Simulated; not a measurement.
## Stack of Ti2CCl2 MXene under Ti2CO2 MXene, unshifted in a perpendicular field

What dipole does a perpendicular field induce in the stack of Ti2CCl2 MXene under Ti2CO2 MXene, unshifted? A positive field points along +c.

Method: plane-wave DFT, PBE-D3(BJ), built-in PAW.

## (1) The starting structure

The cell holds 10 atoms: 2 Cl, 4 Ti, 2 C and 2 O. Its edges and angles: a = 3.100 Å, b = 3.100 Å, c = 57.965 Å, α = 90.0°, β = 90.0°, γ = 120.0°. Regions: layer 1: Ti2CCl2 MXene, 5 atoms (2 Cl, 2 Ti and 1 C); layer 2: Ti2CO2 MXene, 5 atoms (2 O, 2 Ti and 1 C). Vacuum lies along c.

## (2) Relaxing the slab

The starting cell is a guess, so the in-plane lattice and the atoms are relaxed first, with the slab cut off from its images along the normal.

The input, input.yaml:

```yaml
crystal:
  lattice:
    - [3.10024, 0.0, 0.0]
    - [-1.55012, 2.6848865978, 0.0]
    - [0.0, 0.0, 57.9646722284]
  atoms:
    - { symbol: Cl, position: [0.3333333333, 0.6666666667, 0.3838544952] }
    - { symbol: Ti, position: [0.6666666667, 0.3333333333, 0.41296764], spin: 1.0 }
    - { symbol: C, position: [0.0, 0.0, 0.4340713927] }
    - { symbol: Ti, position: [0.3333333333, 0.6666666667, 0.4551751454], spin: 1.0 }
    - { symbol: Cl, position: [0.6666666667, 0.3333333333, 0.4842882902] }
    - { symbol: O, position: [0.3333333333, 0.6666666667, 0.5360439525] }
    - { symbol: Ti, position: [0.6666666667, 0.3333333333, 0.5549909759], spin: 1.0 }
    - { symbol: C, position: [0.0, 0.0, 0.5760947286] }
    - { symbol: Ti, position: [0.3333333333, 0.6666666667, 0.5971984813], spin: 1.0 }
    - { symbol: O, position: [0.6666666667, 0.3333333333, 0.6161455048] }
  periodic: [true, true, false]
magnetization:
  spin_polarized: true
kpoints:
  mp_grid: { grid: [12, 12, 1] }
hamiltonian:
  xc: pbe
  dispersion: d3bj
scf:
  occupations: { method: fermi_dirac, width: 0.05 }
  convergence: { dr2_threshold: 1.0e-09 }
relax:
  f_tol: 0.004
  max_steps: 90
  cell: {}
output:
  write_potential: true
  write_density: true
  volumetric_format: npy
```

Command:

```bash
$ dft run input.yaml --threads 4 --pin off --max-ram 12288MiB --backend cpu --events-out ev --progress --plain --runs-dir out
```

Numbers of over 12 decimals in the logs are rounded to 6 here.

Log:

```text
Warning: relax.cell: scf.convergence.dr2_threshold = 1e-9 eV is looser than the 1.81623071415e-10 eV advised for a relaxation that steers and ends on the stress (1e-10 eV for each atom of the cell: 10, times the square of relax.cell.stress_2d_tol = 0.05 N/m over 23.5 Å (the atoms' height at the walk's start and 5 Å past either face), 2.131e-2 GPa, over a crystal's default 0.05). What an SCF threshold leaves in a stress goes as its square root, and in the free energy as the threshold itself, and one threshold admits the most on a small cell: [figures from the program's tests cut] Set scf.convergence.dr2_threshold to 1.81623071415e-10 eV or tighter. [rest of the remark cut]
Engine: dft, x86_64-unknown-linux-gnu
Pseudopotentials: kind: paw
Pseudopotential: Cl, paw, valence charge 7, recommended cutoff 420 eV (normal), Cl.paw
Pseudopotential: Ti, paw, valence charge 12, recommended cutoff 420 eV (normal), Ti.paw
Pseudopotential: C, paw, valence charge 4, recommended cutoff 420 eV (normal), C.paw
Pseudopotential: O, paw, valence charge 6, recommended cutoff 420 eV (normal), O.paw
Functional definition: PBE
  parameter kappa = 0.804
  parameter beta = 0.066725
  exchange = pbe_x(kappa = kappa, mu = beta*pi^2/3)
  correlation = pbe_c(beta = beta)
Crystal: 10 atoms, lattice volume = 482.486 Å³
Basis set: ecut = 420 eV, 9373 PW (Γ), exchange–correlation on 48×48×800 points (8 copies of the dense FFT grid, shifted against one another)
Bands: 53, of which v1, the nominal top of the filled ones, is band 41 counted from 1 (40 counted from 0)
Symmetry: 6 space group operations
Space group: P3m1 (ITA 156), of the structure as read, at distance tolerance 7.8e-5 Å
Magnetic group: BNS 156.49 (UNI 1279), of the structure as read, at distance tolerance 7.8e-5 Å
k-points: 19 of 144 (time reversal used)
Non-local potential: Cl, projectors of the file, l = 0: 2, l = 1: 2, l = 2: 2
Non-local potential: Ti, projectors of the file, l = 0: 3, l = 1: 2, l = 2: 3, l = 3: 1
Non-local potential: C, projectors of the file, l = 0: 2, l = 1: 2, l = 2: 1
Non-local potential: O, projectors of the file, l = 0: 2, l = 1: 2, l = 2: 1
PAW form: soft (Blöchl's): semilocal exchange-correlation on the pseudo side does not see the compensation charge
PAW one-centre angular grid: Cl, 110 points (default); XC on 64 Gauss nodes
PAW one-centre angular grid: Ti, 590 points (default); XC on 64 Gauss nodes
PAW one-centre angular grid: C, 110 points (default); XC on 64 Gauss nodes
PAW one-centre angular grid: O, 110 points (default); XC on 64 Gauss nodes
Starting moments: Σ|m| = 4 μB on 4 of 10 sites
Initial wavefunctions: pseudopotential atomic-orbital guess
Functional: x = pbe(κ = 0.804, μ = 0.219515), c = pbe(β = 0.066725)
SCF iter   1: F=—  HF=-13820.297548 eV  |F-HF|=—  |Δ(HF+E_count)|=         —  Δρ=4.89e-2 (↑4.89e-2 ↓3.72e-2)  dr2=9.15e1  dr2_m=9.38e-1  M=1.233 μB ∫|m|=1.758 μB  β_m=0.30  ethr=3.10e-3  ⟨swp⟩=11.2  Hψ=11718  notcnv=0  defer=1
Mixer restart at iter 1: flushing history
preconditioner: auto → LDOS  [metal: Δε(μ)=0.016 eV  Ē_g=9.461 eV  σ=0.050 eV  W_gap=0.08  n_scr=36 (ndim 8)  ℏωp=12.0 eV  f_vac=0.710  D(μ)=2.16/eV (n_scr^D=16)]
spin=Collinear: LDOS preconditioning applied to the charge; magnetization (m = ρ↑ − ρ↓) channel mixes plain (no charge-response kernel on spin).
SCF iter   2: F=—  HF=-13809.199010 eV  |F-HF|=—  |Δ(HF+E_count)|=    1.11e1  Δρ=2.12e-2 (↑2.12e-2 ↓1.42e-2)  dr2=2.46e1  dr2_m=4.71e-1  M=1.106 μB ∫|m|=1.564 μB  β_m=0.35  ethr=3.10e-3  ⟨swp⟩=5.7  Hψ=6514  notcnv=0  defer=123
SCF iter   3: F=—  HF=-13807.997343 eV  |F-HF|=—  |Δ(HF+E_count)|=    1.20e0  Δρ=1.04e-2 (↑1.04e-2 ↓8.30e-3)  dr2=2.41e0  dr2_m=2.29e-1  M=0.716 μB ∫|m|=1.235 μB  β_m=0.46  ethr=3.10e-3  ⟨swp⟩=3.3  Hψ=3937  notcnv=0  defer=92
SCF iter   4: F=—  HF=-13808.335428 eV  |F-HF|=—  |Δ(HF+E_count)|=   3.38e-1  Δρ=5.32e-3 (↑5.32e-3 ↓3.39e-3)  dr2=1.00e-1  dr2_m=6.61e-2  M=0.399 μB ∫|m|=0.838 μB  β_m=0.58  ethr=2.93e-3  ⟨swp⟩=3.1  Hψ=3081  notcnv=0  defer=99
SCF iter   5: F=—  HF=-13808.484419 eV  |F-HF|=—  |Δ(HF+E_count)|=         —  Δρ=4.05e-3 (↑3.13e-3 ↓4.05e-3)  dr2=1.64e-1  dr2_m=4.36e-2  M=0.099 μB ∫|m|=0.330 μB  β_m=0.58  ethr=1.22e-4  ⟨swp⟩=3.4  Hψ=4967  notcnv=0  defer=99
SCF iter   6: F=—  HF=-13808.473901 eV  |F-HF|=—  |Δ(HF+E_count)|=   1.05e-2  Δρ=1.55e-3 (↑9.37e-4 ↓1.55e-3)  dr2=1.56e-2  dr2_m=4.77e-3  M=0.040 μB ∫|m|=0.160 μB  β_m=0.63  ethr=1.22e-4  ⟨swp⟩=3.3  Hψ=3929  notcnv=0  defer=81
SCF iter   7: F=—  HF=-13808.474527 eV  |F-HF|=—  |Δ(HF+E_count)|=   6.26e-4  Δρ=8.34e-4 (↑8.34e-4 ↓8.18e-4)  dr2=1.45e-2  dr2_m=1.58e-3  M=0.023 μB ∫|m|=0.092 μB  β_m=0.57  ethr=1.90e-5  ⟨swp⟩=3.1  Hψ=4250  notcnv=0  defer=74
SCF iter   8: F=—  HF=-13808.473405 eV  |F-HF|=—  |Δ(HF+E_count)|=   1.12e-3  Δρ=2.71e-4 (↑2.71e-4 ↓2.64e-4)  dr2=1.07e-3  dr2_m=2.19e-4  M=0.008 μB ∫|m|=0.041 μB  β_m=0.61  ethr=1.77e-5  ⟨swp⟩=2.7  Hψ=3165  notcnv=0  defer=72
SCF iter   9: F=—  HF=-13808.473657 eV  |F-HF|=—  |Δ(HF+E_count)|=   2.53e-4  Δρ=8.69e-5 (↑7.54e-5 ↓8.69e-5)  dr2=8.00e-5  dr2_m=2.42e-5  M=0.002 μB ∫|m|=0.012 μB  β_m=0.66  ethr=1.31e-6  ⟨swp⟩=3.2  Hψ=4045  notcnv=0  defer=70
SCF iter  10: F=—  HF=-13808.473698 eV  |F-HF|=—  |Δ(HF+E_count)|=   4.04e-5  Δρ=3.26e-5 (↑3.26e-5 ↓3.01e-5)  dr2=2.12e-5  dr2_m=2.46e-6  M=0.000 μB ∫|m|=0.003 μB  β_m=0.68  ethr=9.75e-8  ⟨swp⟩=3.0  Hψ=3954  notcnv=0  defer=70
SCF iter  11: F=—  HF=-13808.473701 eV  |F-HF|=—  |Δ(HF+E_count)|=   3.36e-6  Δρ=1.38e-5 (↑1.25e-5 ↓1.38e-5)  dr2=3.20e-6  dr2_m=2.38e-7  M=0.000 μB ∫|m|=0.001 μB  β_m=0.63  ethr=2.59e-8  ⟨swp⟩=2.9  Hψ=3590  notcnv=0  defer=70
SCF iter  12: F=—  HF=-13808.473701 eV  |F-HF|=—  |Δ(HF+E_count)|=   2.53e-7  Δρ=3.98e-6 (↑3.76e-6 ↓3.98e-6)  dr2=5.39e-7  dr2_m=3.68e-8  M=0.000 μB ∫|m|=0.000 μB  β_m=0.65  ethr=3.90e-9  ⟨swp⟩=3.1  Hψ=3730  notcnv=0  defer=70
SCF iter  13: F=—  HF=-13808.473702 eV  |F-HF|=—  |Δ(HF+E_count)|=   5.18e-7  Δρ=1.68e-6 (↑1.55e-6 ↓1.68e-6)  dr2=2.13e-8  dr2_m=7.73e-9  M=0.000 μB ∫|m|=0.000 μB  β_m=0.65  ethr=6.57e-10  ⟨swp⟩=3.0  Hψ=3637  notcnv=0  defer=70
SCF iter  14: F=—  HF=-13808.473702 eV  |F-HF|=—  |Δ(HF+E_count)|=   7.26e-8  Δρ=5.67e-7 (↑5.67e-7 ↓4.50e-7)  dr2=1.76e-9  dr2_m=8.05e-10  M=-0.000 μB ∫|m|=0.000 μB  β_m=0.71  ethr=2.60e-11  ⟨swp⟩=3.4  Hψ=4628  notcnv=0  defer=70
SCF iter  15: F=—  HF=-13808.473702 eV  |F-HF|=—  |Δ(HF+E_count)|=   9.06e-9  Δρ=2.35e-7 (↑2.02e-7 ↓2.35e-7)  dr2=7.98e-10  dr2_m=1.57e-10  M=-0.000 μB ∫|m|=0.000 μB  β_m=0.76  ethr=1.22e-12  ⟨swp⟩=8.6  Hψ=15362  notcnv=0
[...]
Initial wavefunctions: pseudopotential atomic-orbital guess (no wavefunctions were taken with the density)
iter 1 solved again at ethr=6.30e-7 eV; its pass at ethr=3.10e-3 eV (dr2=5.17e-4 eV) is discarded
SCF iter   1: F=—  HF=-13809.308542 eV  |F-HF|=—  |Δ(HF+E_count)|=         —  Δρ=7.52e-6 (↑7.52e-6 ↓7.51e-6)  dr2=1.64e-7  dr2_m=1.02e-11  M=0.000 μB ∫|m|=0.000 μB  β_m=0.65  ethr=6.30e-7  ⟨swp⟩=5.9  Hψ=20064  notcnv=0
eigensolver tolerance schedule: the retry pair's looser diagonalisation over-reported the residual by 3157.34 of it (diagonalisation noise at 1.79 of the residual, at the tolerance the schedule requests for it); recorded, not acted on — ethr = c·dr2/N_el stays at c = 1.0e-1
preconditioner: auto → LDOS  [metal: Δε(μ)=0.044 eV  Ē_g=8.563 eV  σ=0.050 eV  W_gap=0.22  n_scr=32 (ndim 8)  ℏωp=12.0 eV  f_vac=0.727  D(μ)=3.04/eV (n_scr^D=18)]
spin=Collinear: LDOS preconditioning applied to the charge; magnetization (m = ρ↑ − ρ↓) channel mixes plain (no charge-response kernel on spin).
SCF iter   2: F=—  HF=-13809.308482 eV  |F-HF|=—  |Δ(HF+E_count)|=   6.09e-5  Δρ=2.75e-6 (↑2.75e-6 ↓2.75e-6)  dr2=8.98e-8  dr2_m=3.12e-12  M=0.000 μB ∫|m|=0.000 μB  β_m=0.53  ethr=2.00e-10  ⟨swp⟩=5.9  Hψ=7498  notcnv=0
SCF iter   3: F=—  HF=-13809.308482 eV  |F-HF|=—  |Δ(HF+E_count)|=   2.47e-8  Δρ=1.53e-6 (↑1.53e-6 ↓1.53e-6)  dr2=5.57e-8  dr2_m=1.35e-12  M=0.000 μB ∫|m|=0.000 μB  β_m=0.49  ethr=1.09e-10  ⟨swp⟩=3.1  Hψ=3604  notcnv=0
SCF iter   4: F=—  HF=-13809.308482 eV  |F-HF|=—  |Δ(HF+E_count)|=   2.09e-8  Δρ=4.89e-7 (↑4.83e-7 ↓4.89e-7)  dr2=2.79e-9  dr2_m=5.16e-13  M=0.000 μB ∫|m|=0.000 μB  β_m=0.49  ethr=6.80e-11  ⟨swp⟩=2.4  Hψ=2956  notcnv=0
SCF iter   5: F=-13809.308482 eV  HF=-13809.308482 eV  |F-HF|=2.21e-9  |Δ(HF+E_count)|=   1.70e-9  Δρ=1.99e-7 (↑1.95e-7 ↓1.99e-7)  dr2=9.51e-10  dr2_m=1.98e-13  M=0.000 μB ∫|m|=0.000 μB  ethr=1.22e-12  ⟨swp⟩=12.5  Hψ=16613  notcnv=0
the starting moments were not kept: the SCF closed with an absolute magnetisation of 9.4e-7 μB, where they sum to 4 μB in size (4 sites). That is at most 0.1 of that sum. Measured as dr2_m measures the in/out step, that magnetisation stands 1.0e-13 eV from none, at or under the dr2_threshold of 1.0e-9 eV: it is no larger than a step whose dr2_m would equal this threshold.
SCF 7 converged in 5 iterations: F = -13809.308482 eV  dr2 = 9.51e-10
relax step   7: F+E_penalty+E_count = -13809.30848155 eV  Δ(F+E_penalty+E_count) = +1.160e-3 eV  max|allowed force component| = 3.718e-3 eV/Å  Δτ_max = 0.0000 Å  P = -0.043 N/m  Ω = 479.756 Å³  fix = [c, alpha, beta]  reactions: c -0.000 N/m  stress off target by 4.32e-2 N/m on what of the cell is left free  SCF on the basis re-selected at this cell (its energy is not comparable with the rows above)  (5 SCF iters)
basis re-selected at this cell: Δ(F+E_penalty+E_count) = +1.160e-3 eV, ΔP = -0.041 N/m vs the last step (what re-selecting the basis moved, of the pressure what is left beyond the Pulay correction that the steps carried, after the strain that the cell walked since its last selection, with what the two solves' SCF thresholds leave and, on support functions, any second-order correction that the steps lacked; it is no m [...]
WARN: The output density's exchange-correlation potential varies sharply where the density is thin. Do not read a vacuum level from v_tot or v_xc, or from such a field of the output density. On a cell that repeats whose density bears no net charge and no dipole along the vacuum's axis use v_es (v_loc + v_h of the components); under efield.dipole_correction with no amplitude use v_es + v_field, which holds any externa [...]
SCF converged after 5 iterations
Magnetization: 0.0000 μB (41.0000 up, 41.0000 down)
Absolute magnetization: 0.0000 μB (∫|ρ↑−ρ↓|, with the PAW one-centre terms)
Spin contamination: 0.0000 ħ² per cell (⟨S²⟩ above its minimum at these occupations)
Per-site moments (μB) at R_I (Å): [(-1.820209222494866e-8, 1.018792), (1.7817245548766397e-7, 0.868130), (-6.285164972632008e-8, 0.868130), (1.0953209852263201e-7, 0.869500), (1.4030624922179938e-8, 1.013198), (1.364101347540007e-7, 0.822282), (-9.114343363932704e-8, 0.822282), (4.072612943422208e-8, 0.906798), (-1.6620411859274227e-9, 0.820258), (-1.422041666309597e-8, 0.820258)]
Free energy (F): -13809.308482 eV
Harris-Foulkes:  -13809.308482 eV  (|F-HF|=2.21e-9)
Internal energy: -13809.284070 eV  (E = F + TS)
E sigma→0 (E₀):  -13809.296276 eV
Entropy (-TS):   -0.024411 eV (-2.441 meV/atom)
Fermi energy:    -4.865414 eV
--- Per-component energies (eV) ---
  E_band       = -2021.538152
  E_kinetic    = 1948.494666
  E_local      = -709453.280766  (includes V_loc(G=0)·N_el)
  E_nonlocal   = 227.886282
  E_hartree    = 353528.984295
  E_xc         = -855.554796
  E_vxc        = -1049.833170  (∫ρ·V_xc dr)
  E_paw        = -6017.544517  (= ΣΔE_a)
  E_vpaw       = -752.778749  (= ΣTr[D̂ρ^β])
  E_aug_tail   = 0.005677  (compensation charges beyond the density's cutoff)
  E_ewald      = 346814.797513
  E_disp       = -3.072424  (pairwise vdW)
  E_smearing   = -0.024411  (= −TS)
  E_closure    = 0.000000  (closes the sum)
  Σ components = -13809.308482   (vs F -13809.308482, Δ=0.00e0)
--- Forces (eV/Å), atoms counted from 1 ---
  atom   1  Cl     0.00000000     0.00000000    -0.00008316
  atom   2  Ti     0.00000000    -0.00000000    -0.00371845
  atom   3  C      0.00000000     0.00000000     0.00067605
  atom   4  Ti     0.00000000     0.00000000     0.00306649
  atom   5  Cl    -0.00000000    -0.00000000     0.00236224
  atom   6  O      0.00000000     0.00000000    -0.00291332
  atom   7  Ti     0.00000000     0.00000000     0.00034450
  atom   8  C     -0.00000000    -0.00000000     0.00173568
  atom   9  Ti    -0.00000000    -0.00000000    -0.00157477
  atom  10  O      0.00000000    -0.00000000     0.00010419
  max |Σ_I F_I| component: 5.42e-7 eV/Å
--- 2D stress c σ (N/m, compression-positive) ---
       -0.043239       0.000000      -0.000000
        0.000000      -0.043239      -0.000000
       -0.000000      -0.000000      -0.000000
  P = ½ c Tr σ = -0.0432 N/m
--- Band table (eV; the first three rows and the last of 38) ---
  k-point 0 ↑: bands = [... 37 lower, -6.1554, -5.3084, -5.3084, -4.9007, -4.9007, -4.7899, -4.6662, -4.6662, ... 8 higher]
  k-point 1 ↑: bands = [... 37 lower, -6.0972, -5.9756, -5.7592, -5.0307, -4.7464, -4.6574, -4.4355, -4.2128, ... 8 higher]
  k-point 2 ↑: bands = [... 37 lower, -7.0913, -6.3142, -6.0623, -5.4599, -4.5380, -4.3933, -4.3854, -3.9187, ... 8 higher]
  k-point 18 ↓: bands = [... 37 lower, -8.0258, -7.8840, -7.8174, -4.4181, -4.1581, -3.9149, -3.8492, -3.7754, ... 8 higher]
  the weakly bound empty levels are not read free of the cell's end (no_gap_told)
--- Relaxed structure (6 steps of the walk, 6 accepted, 1 SCFs on fresh bases) ---
  F+E_penalty+E_count = -13809.30848155 eV   max|allowed force component| = 3.718e-3 eV/Å   (the final SCF, on the basis selected at the relaxed cell)
  cell:  # Å, volume = 479.7560 Å³
    - [3.091457, 0.0, 0]
    - [-1.545728, 2.677280, 0]
    - [0, 0, 57.9646722284]
  atoms:
    - { symbol: Cl, position: [0.333333, 0.666667, 0.389328] }
    - { symbol: Ti, position: [0.666667, 0.333333, 0.418779] }
    - { symbol: C, position: [8.188873161399105e-18, 0, 0.438016] }
    - { symbol: Ti, position: [0.333333, 0.666667, 0.457362] }
    - { symbol: Cl, position: [0.666667, 0.333333, 0.486473] }
    - { symbol: O, position: [0.333333, 0.666667, 0.534684] }
    - { symbol: Ti, position: [0.666667, 0.333333, 0.549999] }
    - { symbol: C, position: [-8.214137096168713e-18, 0, 0.572138] }
    - { symbol: Ti, position: [0.333333, 0.666667, 0.594464] }
    - { symbol: O, position: [0.666667, 0.333333, 0.609588] }
```

Elapsed: 3 min, on 4 threads of Intel Xeon Platinum 8375C at 2.90GHz (Ice Lake), shared host; peak memory 1.5 GiB.

The steps of the relaxation:

| step | energy less that of the first step (eV) | largest force component (eV/Å) | volume (Å³) |
| --- | --- | --- | --- |
| 1 | 0.0000 | 3.5178 | 482.49 |
| 2 | -0.7468 | 0.7723 | 487.01 |
| 3 | -0.8202 | 0.4165 | 474.93 |
| 4 | -0.8347 | 0.0657 | 479.78 |
| 5 | -0.8359 | 0.0195 | 479.83 |
| 6 | -0.8359 | 0.0037 | 479.76 |
| 7* | -0.8348 | 0.0037 | 479.76 |

Relaxation steps marked * repeat the geometry before them on a plane-wave basis chosen anew for their cell, so energy and pressure can jump there.

The run keeps the 6 symmetry operations that it works with, so distortions that break them were not tested.

| cell as run | before | after | change |
| --- | --- | --- | --- |
| a (Å) | 3.100 | 3.091 | -0.3 % |
| b (Å) | 3.100 | 3.091 | -0.3 % |

The atoms that moved most (Å, along periodic axes as changes of fractional coordinates times the final cell, across vacuum about the mean position):

| atom | dx | dy | dz | length |
| --- | --- | --- | --- | --- |
| O10 | 0.000 | 0.000 | -0.380 | 0.380 |
| Ti2 | 0.000 | 0.000 | 0.337 | 0.337 |
| Cl1 | 0.000 | 0.000 | 0.317 | 0.317 |
| Ti7 | 0.000 | 0.000 | -0.289 | 0.289 |
| C8 | 0.000 | 0.000 | -0.229 | 0.229 |
| C3 | 0.000 | 0.000 | 0.229 | 0.229 |
| Ti9 | 0.000 | 0.000 | -0.158 | 0.158 |
| Ti4 | 0.000 | 0.000 | 0.127 | 0.127 |

Final coordinates:

```cif
data_structure
_symmetry_space_group_name_H-M 'P 1'
_symmetry_Int_Tables_number 1
_cell_length_a 3.0915
_cell_length_b 3.0915
_cell_length_c 57.9647
_cell_angle_alpha 90.000
_cell_angle_beta 90.000
_cell_angle_gamma 120.000
_cell_volume 479.76
loop_
_atom_site_label
_atom_site_type_symbol
_atom_site_fract_x
_atom_site_fract_y
_atom_site_fract_z
_atom_site_occupancy
Cl1 Cl 0.33333 0.66667 0.38933 1
Ti2 Ti 0.66667 0.33333 0.41878 1
C3 C 0.00000 0.00000 0.43802 1
Ti4 Ti 0.33333 0.66667 0.45736 1
Cl5 Cl 0.66667 0.33333 0.48647 1
O6 O 0.33333 0.66667 0.53468 1
Ti7 Ti 0.66667 0.33333 0.55000 1
C8 C 0.00000 0.00000 0.57214 1
Ti9 Ti 0.33333 0.66667 0.59446 1
O10 O 0.66667 0.33333 0.60959 1
```

Numbers from this step:

```yaml
energy_at_zero_smearing: -13809.2963 eV
```

The lattice constant a goes from 3.100 to 3.091 Å.

(Continued in part 2 of 3.)

[Logs are printed without paths, hosts, clocks, repeated set-up lines and the standing remarks that a program may print on its own settings, such as how far it seeks lower states.]

[Hosts, paths, dates, database ids (printed as entryN), source tags and the programs' standing remarks are cut or masked in the printed files.]

[Maps of the electrostatic potential energy from the program leave out the sawtooth potential of an applied field or a dipole correction, so their vacuum need not be flat; planar profiles and work functions include it.]
